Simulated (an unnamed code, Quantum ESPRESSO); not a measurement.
# 1T-ZnF2, 1 layer: capacitance across a vacuum gap, part 2 of 4

How does the Fermi level of 1T-ZnF2, 1 layer move as charge is added against a counter-electrode?

Quantum ESPRESSO 7.5; plane-wave DFT, PBE, GBRV ultrasoft pseudopotentials; geometry by the unnamed code with PAW datasets.

So far: The structure; Geometry from the unnamed code.

### Step 3. SCF with pw.x: charge -0.0155 e

ESM with bc3 puts vacuum below and a metal electrode at the cell's upper end, z = c/2, which holds the counter charge and sets the zero of potential. tot_charge counts missing electrons, so a negative value adds electrons. The energies and forces that the log prints for charged cells are not used here.

Level of this step: plane-wave DFT, PBE, GBRV ultrasoft pseudopotentials (Quantum ESPRESSO 7.5).

File q0.in:

```
&control
  prefix = 'q0'
  outdir = './out'
  pseudo_dir = './pseudo'
  calculation = 'scf'
  tprnfor = .true.
/
&system
  ibrav = 0
  nat = 3
  ntyp = 2
  ecutwfc = 40
  ecutrho = 200
  occupations = 'smearing'
  smearing = 'fd'
  degauss = 0.004
  assume_isolated = 'esm'
  esm_bc = 'bc3'
  tot_charge = -0.0155
/
&electrons
  conv_thr = 1e-08
  mixing_beta = 0.4
  electron_maxstep = 120
  mixing_mode = 'local-TF'
/
ATOMIC_SPECIES
  F   18.9984  f_pbe_v1.4.uspp.F.UPF
  Zn  65.3800  zn_pbe_v1.uspp.F.UPF
CELL_PARAMETERS angstrom
  3.17607745798974 -0.00000000000000 0.00000000000000
  -1.58803872899487 2.75056376300622 -0.00000000000000
  0.00000000000000 0.00000000000000 18.07486515440000
ATOMIC_POSITIONS crystal
  F   0.666666666667 0.333333333333 0.001185456744
  Zn  -0.000000000000 -0.000000000000 0.055325314735
  F   0.333333333333 0.666666666667 0.109465437905
K_POINTS automatic
  42 42 1 0 0 0
```

Launch:

```bash
$ OMP_NUM_THREADS=1 mpirun -n 4 pw.x -nk 4 -in q0.in > q0.out
```

Output:

```text
Program PWSCF v.7.5 starts
[citation notice left out]

     Parallel version (MPI & OpenMP), running on       4 processor cores
     Number of MPI processes:                 4
     Threads/MPI process:                     1

     MPI processes distributed on     1 nodes
[...]
Current dimensions of program PWSCF are:
     Max number of different atomic species (ntypx) = 10
     Max number of k-points (npk) =  40000
     Max angular momentum in pseudopotentials (lmaxx) =  4
     Message from routine setup:
     using ibrav=0 with symmetry is DISCOURAGED, use correct ibrav instead

     K-points division:     npool     =       4
     Subspace diagonalization in iterative solution of the eigenvalue problem:
     a serial algorithm will be used

     G-vector sticks info
     --------------------
     sticks:   dense  smooth     PW     G-vecs:    dense   smooth      PW
     Sum         499     397    121                50979    36293    6233

     Using Slab Decomposition

     bravais-lattice index     =            0
     lattice parameter (alat)  =       6.0019  a.u.
     unit-cell volume          =    1065.5761 (a.u.)^3
     number of atoms/cell      =            3
     number of atomic types    =            2
     number of electrons       =        34.02
     number of Kohn-Sham states=           21
     kinetic-energy cutoff     =      40.0000  Ry
     charge density cutoff     =     200.0000  Ry
     scf convergence threshold =      1.0E-08
     mixing beta               =       0.4000
     number of iterations used =            8  local-TF  mixing
     Exchange-correlation= SLA  PW   PBE  PBE
                           (   1   4   3   4   0   0   0)

     Effective Screening Medium Method
     =================================
     Boundary Conditions: Vacuum-Slab-Metal
     total charge in unit cell        =  -0.0155
     grid points for fit at edges     =        4

     celldm(1)=   6.001917  celldm(2)=   0.000000  celldm(3)=   0.000000
     celldm(4)=   0.000000  celldm(5)=   0.000000  celldm(6)=   0.000000

     crystal axes: (cart. coord. in units of alat)
               a(1) = (   1.000000  -0.000000   0.000000 )
               a(2) = (  -0.500000   0.866025  -0.000000 )
               a(3) = (   0.000000   0.000000   5.690940 )

     reciprocal axes: (cart. coord. in units 2 pi/alat)
               b(1) = (  1.000000  0.577350 -0.000000 )
               b(2) = (  0.000000  1.154701 -0.000000 )
               b(3) = (  0.000000  0.000000  0.175718 )

     PseudoPot. # 1 for F  read from file:
     ./pseudo/f_pbe_v1.4.uspp.F.UPF
     Pseudo is Ultrasoft, Zval =  7.0
     Generated by new atomic code, or converted to UPF format
     Using radial grid of  799 points,  4 beta functions with:
                l(1) =   0
                l(2) =   0
                l(3) =   1
                l(4) =   1
     Q(r) pseudized with  8 coefficients,  rinner =    0.950   0.950   0.950

     PseudoPot. # 2 for Zn read from file:
     ./pseudo/zn_pbe_v1.uspp.F.UPF
     Pseudo is Ultrasoft, Zval = 20.0
     Generated by new atomic code, or converted to UPF format
     Using radial grid of  943 points,  6 beta functions with:
                l(1) =   0
                l(2) =   0
                l(3) =   1
                l(4) =   1
                l(5) =   2
                l(6) =   2
     Q(r) pseudized with  8 coefficients,  rinner =    1.100   1.100   1.100
                                                       1.100   1.100

     atomic species   valence    mass     pseudopotential
     F                 7.00    18.99840     F ( 1.00)
     Zn               20.00    65.38000     Zn( 1.00)

      6 Sym. Ops. (no inversion) found

   Cartesian axes

     site n.     atom                  positions (alat units)
         1        F      tau(   1) = (   0.5000000   0.2886751   0.0067464  )
         2        Zn     tau(   2) = (   0.0000000   0.0000000   0.3148530  )
         3        F      tau(   3) = (  -0.0000000   0.5773503   0.6229612  )

     number of k points=   169  Fermi-Dirac smearing, width (Ry)=  0.0040

     Number of k-points >= 100: set verbosity='high' to print them.

     Dense  grid:    50979 G-vectors     FFT dimensions: (  27,  27, 160)

     Smooth grid:    36293 G-vectors     FFT dimensions: (  25,  25, 144)

     Initial potential from superposition of free atoms

     starting charge      33.9999, renormalised to      34.0155

     negative rho (up, down):  6.342E-04 0.000E+00
     Starting wfcs are   21 randomized atomic wfcs

     Self-consistent Calculation

     iteration #  1     ecut=    40.00 Ry     beta= 0.40
     Davidson diagonalization with overlap
     ethr =  1.00E-02,  avg # of iterations =  7.3

     negative rho (up, down):  7.084E-05 0.000E+00

     total energy              =    -558.92588608 Ry
     estimated scf accuracy    <       0.40419039 Ry

     iteration #  2     ecut=    40.00 Ry     beta= 0.40
[...]
negative rho (up, down):  1.250E-05 0.000E+00

[...]
total energy              =    -558.88930446 Ry
     estimated scf accuracy    <       0.15153282 Ry

     iteration #  3     ecut=    40.00 Ry     beta= 0.40
[...]
c_bands:  2 eigenvalues not converged
     c_bands:  2 eigenvalues not converged
     c_bands:  1 eigenvalues not converged
     c_bands:  1 eigenvalues not converged
     c_bands:  1 eigenvalues not converged
     c_bands:  2 eigenvalues not converged
[...]
negative rho (up, down):  2.026E-03 0.000E+00

[...]
total energy              =    -558.95014521 Ry
     estimated scf accuracy    <       0.02772208 Ry

     iteration #  4     ecut=    40.00 Ry     beta= 0.40
[...]
c_bands:  3 eigenvalues not converged
     c_bands:  3 eigenvalues not converged
     c_bands:  3 eigenvalues not converged
     c_bands:  3 eigenvalues not converged
     c_bands:  3 eigenvalues not converged
     c_bands:  3 eigenvalues not converged
     c_bands:  3 eigenvalues not converged
     c_bands:  3 eigenvalues not converged
     c_bands:  3 eigenvalues not converged
     c_bands:  3 eigenvalues not converged
     c_bands:  3 eigenvalues not converged
     c_bands:  1 eigenvalues not converged
[...]
c_bands:  3 eigenvalues not converged
     c_bands:  3 eigenvalues not converged
     c_bands:  2 eigenvalues not converged
     c_bands:  2 eigenvalues not converged
     c_bands:  2 eigenvalues not converged
     c_bands:  3 eigenvalues not converged
     c_bands:  3 eigenvalues not converged
     c_bands:  3 eigenvalues not converged
     c_bands:  3 eigenvalues not converged
     c_bands:  2 eigenvalues not converged
     c_bands:  2 eigenvalues not converged
     c_bands:  2 eigenvalues not converged
     c_bands:  2 eigenvalues not converged
     c_bands:  2 eigenvalues not converged
     c_bands:  2 eigenvalues not converged
     c_bands:  2 eigenvalues not converged
     c_bands:  2 eigenvalues not converged
     c_bands:  2 eigenvalues not converged
     c_bands:  2 eigenvalues not converged
     c_bands:  3 eigenvalues not converged
     c_bands:  3 eigenvalues not converged
     c_bands:  2 eigenvalues not converged
     c_bands:  3 eigenvalues not converged
     c_bands:  1 eigenvalues not converged
     c_bands:  2 eigenvalues not converged
     c_bands:  3 eigenvalues not converged
     c_bands:  3 eigenvalues not converged
     c_bands:  3 eigenvalues not converged
     c_bands:  2 eigenvalues not converged
     c_bands:  3 eigenvalues not converged
     c_bands:  2 eigenvalues not converged
     c_bands:  2 eigenvalues not converged
     c_bands:  2 eigenvalues not converged
     c_bands:  2 eigenvalues not converged
     c_bands:  3 eigenvalues not converged
[...]
negative rho (up, down):  1.567E-03 0.000E+00

[...]
total energy              =    -558.96485101 Ry
     estimated scf accuracy    <       0.00166336 Ry

     iteration #  7     ecut=    40.00 Ry     beta= 0.40
[...]
c_bands:  1 eigenvalues not converged
     c_bands:  1 eigenvalues not converged
     c_bands:  1 eigenvalues not converged
     c_bands:  1 eigenvalues not converged
     c_bands:  1 eigenvalues not converged
     c_bands:  2 eigenvalues not converged
     c_bands:  1 eigenvalues not converged
     c_bands:  1 eigenvalues not converged
     c_bands:  1 eigenvalues not converged
     c_bands:  2 eigenvalues not converged
[...]
negative rho (up, down):  1.917E-03 0.000E+00

[...]
total energy              =    -558.96431641 Ry
     estimated scf accuracy    <       0.00129785 Ry

     iteration #  8     ecut=    40.00 Ry     beta= 0.40
[...]
c_bands:  1 eigenvalues not converged
[...]
negative rho (up, down):  1.709E-03 0.000E+00

[...]
total energy              =    -558.96427368 Ry
     estimated scf accuracy    <       0.00023484 Ry

     iteration #  9     ecut=    40.00 Ry     beta= 0.40
[...]
c_bands:  2 eigenvalues not converged
     c_bands:  1 eigenvalues not converged
     c_bands:  2 eigenvalues not converged
     c_bands:  2 eigenvalues not converged
     c_bands:  2 eigenvalues not converged
     c_bands:  2 eigenvalues not converged
     c_bands:  2 eigenvalues not converged
     c_bands:  3 eigenvalues not converged
     c_bands:  1 eigenvalues not converged
     c_bands:  2 eigenvalues not converged
     c_bands:  1 eigenvalues not converged
     c_bands:  2 eigenvalues not converged
     c_bands:  2 eigenvalues not converged
     c_bands:  2 eigenvalues not converged
     c_bands:  2 eigenvalues not converged
     c_bands:  2 eigenvalues not converged
     c_bands:  2 eigenvalues not converged
     c_bands:  1 eigenvalues not converged
     c_bands:  2 eigenvalues not converged
     c_bands:  1 eigenvalues not converged
     c_bands:  1 eigenvalues not converged
     c_bands:  1 eigenvalues not converged
     c_bands:  1 eigenvalues not converged
[...]
negative rho (up, down):  1.299E-03 0.000E+00

[...]
total energy              =    -558.96462068 Ry
     estimated scf accuracy    <       0.00031241 Ry

     iteration # 10     ecut=    40.00 Ry     beta= 0.40
[...]
negative rho (up, down):  9.303E-04 0.000E+00

[...]
total energy              =    -558.96472259 Ry
     estimated scf accuracy    <       0.00015813 Ry

     iteration # 11     ecut=    40.00 Ry     beta= 0.40
[...]
c_bands:  1 eigenvalues not converged
[...]
negative rho (up, down):  7.494E-04 0.000E+00

[...]
total energy              =    -558.96481219 Ry
     estimated scf accuracy    <       0.00002830 Ry

     iteration # 12     ecut=    40.00 Ry     beta= 0.40
[...]
c_bands:  2 eigenvalues not converged
[...]
negative rho (up, down):  7.600E-04 0.000E+00

[...]
total energy              =    -558.96482745 Ry
     estimated scf accuracy    <       0.00001110 Ry

     iteration # 13     ecut=    40.00 Ry     beta= 0.40
[...]
negative rho (up, down):  7.016E-04 0.000E+00

[...]
total energy              =    -558.96483422 Ry
     estimated scf accuracy    <       0.00000591 Ry

     iteration # 14     ecut=    40.00 Ry     beta= 0.40
[...]
negative rho (up, down):  6.170E-04 0.000E+00

[...]
total energy              =    -558.96486765 Ry
     estimated scf accuracy    <       0.00000298 Ry

     iteration # 15     ecut=    40.00 Ry     beta= 0.40
[...]
negative rho (up, down):  5.747E-04 0.000E+00

[...]
total energy              =    -558.96487668 Ry
     estimated scf accuracy    <       0.00000014 Ry

     iteration # 16     ecut=    40.00 Ry     beta= 0.40
[...]
c_bands:  1 eigenvalues not converged
[...]
negative rho (up, down):  5.714E-04 0.000E+00

[...]
total energy              =    -558.96486815 Ry
     estimated scf accuracy    <       0.00000048 Ry

     iteration # 17     ecut=    40.00 Ry     beta= 0.40
[...]
negative rho (up, down):  5.576E-04 0.000E+00

[...]
total energy              =    -558.96486902 Ry
     estimated scf accuracy    <       0.00000077 Ry

     iteration # 18     ecut=    40.00 Ry     beta= 0.40
[...]
negative rho (up, down):  5.557E-04 0.000E+00

[...]
End of self-consistent calculation

     Number of k-points >= 100: set verbosity='high' to print the bands.

     the Fermi energy is    -2.3882 ev

!    total energy              =    -558.96486510 Ry
     estimated scf accuracy    <          2.0E-09 Ry
     smearing contrib. (-TS)   =      -0.00010602 Ry
     internal energy E=F+TS    =    -558.96475908 Ry

     The total energy is F=E-TS. E is the sum of the following terms:
     one-electron contribution =  -13828.11303928 Ry
     hartree contribution      =    6914.52426399 Ry
     xc contribution           =     -61.03529333 Ry
     ewald contribution        =    6415.65930954 Ry

     convergence has been achieved in  18 iterations

     Forces acting on atoms (cartesian axes, Ry/au):

     atom    1 type  1   force =     0.00000000    0.00000000   -0.00031178
     atom    2 type  2   force =     0.00000000    0.00000000   -0.00440003
     atom    3 type  1   force =     0.00000000   -0.00000000    0.00479597

     Total force =     0.006516     Total SCF correction =     0.000167

[...]
=------------------------------------------------------------------------------=
   JOB DONE.
=------------------------------------------------------------------------------=
[...]
```

Read from the output:

* Fermi energy: -2.388 eV
* vacuum line at the lower end of the cell, over the Fermi level: 4.587 eV
* slope of the potential above: -0.3217 eV/Å
* vacuum line at the upper end of the cell, over the Fermi level: 2.388 eV

Electrostatic potential energy of an electron; zero at the Fermi level. The potential energy, planar mean by z:

| z (Å) | potential energy, planar mean (eV) |
| --- | --- |
| -9 | 4.59 |
| -8 | 4.59 |
| -7 | 4.59 |
| -6 | 4.59 |
| -5 | 4.59 |
| -4 | 4.59 |
| -3 | 4.59 |
| -2 | 4.58 |
| -1 | 4.17 |
| 0 | -7.29 |
| 1 | -11.0 |
| 2 | -7.28 |
| 3 | 3.88 |
| 4 | 3.99 |
| 5 | 3.68 |
| 6 | 3.36 |
| 7 | 3.04 |
| 8 | 2.72 |

The run needed 18 iterations to bring the estimated error under 1e-08 Ry.

Inside the slab this potential holds the local part of the pseudopotentials, which can be repulsive at the nuclei; only its value in the vacuum has a meaning of its own.

Gauss's law asks for a slope of 180.95 q/A = -0.321 eV/Å in the gap; the run gives -0.322.

### Step 4. SCF with pw.x: charge -0.0077 e

The charge is stepped; where the run before has converged, its density is the start.

q1.in is the input of step 3 with these lines changed:

```diff
@@ -1,3 +1,3 @@
 &control
-  prefix = 'q0'
+  prefix = 'q1'
   outdir = './out'
@@ -18,3 +18,3 @@
   esm_bc = 'bc3'
-  tot_charge = -0.0155
+  tot_charge = -0.0077
 /
@@ -25,2 +25,3 @@
   mixing_mode = 'local-TF'
+  startingpot = 'file'
 /
```

Launch:

```bash
$ cp -r out/q0.save out/q1.save
$ OMP_NUM_THREADS=1 mpirun -n 4 pw.x -nk 4 -in q1.in > q1.out
```

Output:

```text
[banner, memory and clock lines left out]
Program PWSCF v.7.5 starts
[...]
Message from routine setup:
[...]
number of electrons       =        34.01
     number of Kohn-Sham states=           21
     kinetic-energy cutoff     =      40.0000  Ry
     charge density cutoff     =     200.0000  Ry
[...]
number of k points=   169  Fermi-Dirac smearing, width (Ry)=  0.0040
[...]
Dense  grid:    50979 G-vectors     FFT dimensions: (  27,  27, 160)
[...]
The initial density is read from file :
[...]
negative rho (up, down):  5.556E-04 0.000E+00
     Starting wfcs are   21 randomized atomic wfcs
[...]
negative rho (up, down):  4.898E-04 0.000E+00
[...]
estimated scf accuracy    <       0.00024918 Ry
[...]
negative rho (up, down):  3.879E-04 0.000E+00
[...]
estimated scf accuracy    <       0.00013408 Ry
[...]
negative rho (up, down):  3.278E-04 0.000E+00
[...]
estimated scf accuracy    <       0.00004534 Ry
[...]
negative rho (up, down):  3.485E-04 0.000E+00
[...]
estimated scf accuracy    <       0.00000894 Ry
[...]
negative rho (up, down):  3.744E-04 0.000E+00
[...]
estimated scf accuracy    <       0.00000391 Ry
[...]
negative rho (up, down):  4.217E-04 0.000E+00
[...]
estimated scf accuracy    <       0.00000099 Ry
[...]
negative rho (up, down):  4.561E-04 0.000E+00
[...]
estimated scf accuracy    <       0.00000055 Ry
[...]
negative rho (up, down):  5.246E-04 0.000E+00
[...]
estimated scf accuracy    <       0.00000015 Ry
[...]
negative rho (up, down):  5.370E-04 0.000E+00
[...]
estimated scf accuracy    <       0.00000011 Ry
[...]
negative rho (up, down):  5.570E-04 0.000E+00
[...]
estimated scf accuracy    <       0.00000007 Ry
[...]
negative rho (up, down):  5.660E-04 0.000E+00
[...]
estimated scf accuracy    <       0.00000002 Ry
[...]
negative rho (up, down):  5.652E-04 0.000E+00
[...]
estimated scf accuracy    <       0.00000004 Ry
[...]
negative rho (up, down):  5.693E-04 0.000E+00
[...]
the Fermi energy is    -3.5025 ev
!    total energy              =    -558.96317740 Ry
     estimated scf accuracy    <          2.3E-09 Ry
     smearing contrib. (-TS)   =      -0.00007352 Ry
     internal energy E=F+TS    =    -558.96310388 Ry
[...]
one-electron contribution =  -13825.43220843 Ry
     hartree contribution      =    6911.84112318 Ry
     xc contribution           =     -61.03132817 Ry
     ewald contribution        =    6415.65930954 Ry
     convergence has been achieved in  13 iterations
[...]
Total force =     0.003433     Total SCF correction =     0.000094
[...]
```

Read from the output:

* Fermi energy: -3.502 eV
* vacuum line at the lower end of the cell, over the Fermi level: 4.598 eV
* slope of the potential above: -0.1598 eV/Å
* vacuum line at the upper end of the cell, over the Fermi level: 3.502 eV

The electrode's potential over the Fermi level goes from 2.388 to 3.502 eV, the far face's from 4.587 to 4.598 eV.

(Continued in part 3 of 4.)

[Logs are printed without paths, hosts, clocks, repeated set-up lines and the standing remarks that a program may print on its own settings, such as how far it seeks lower states.]

[Hosts, paths, dates, database ids (printed as entryN), source tags and the programs' standing remarks are cut or masked in the printed files.]

[Maps of the electrostatic potential energy from the unnamed code leave out the sawtooth potential of an applied field or a dipole correction, so their vacuum need not be flat; planar profiles and work functions include it.]
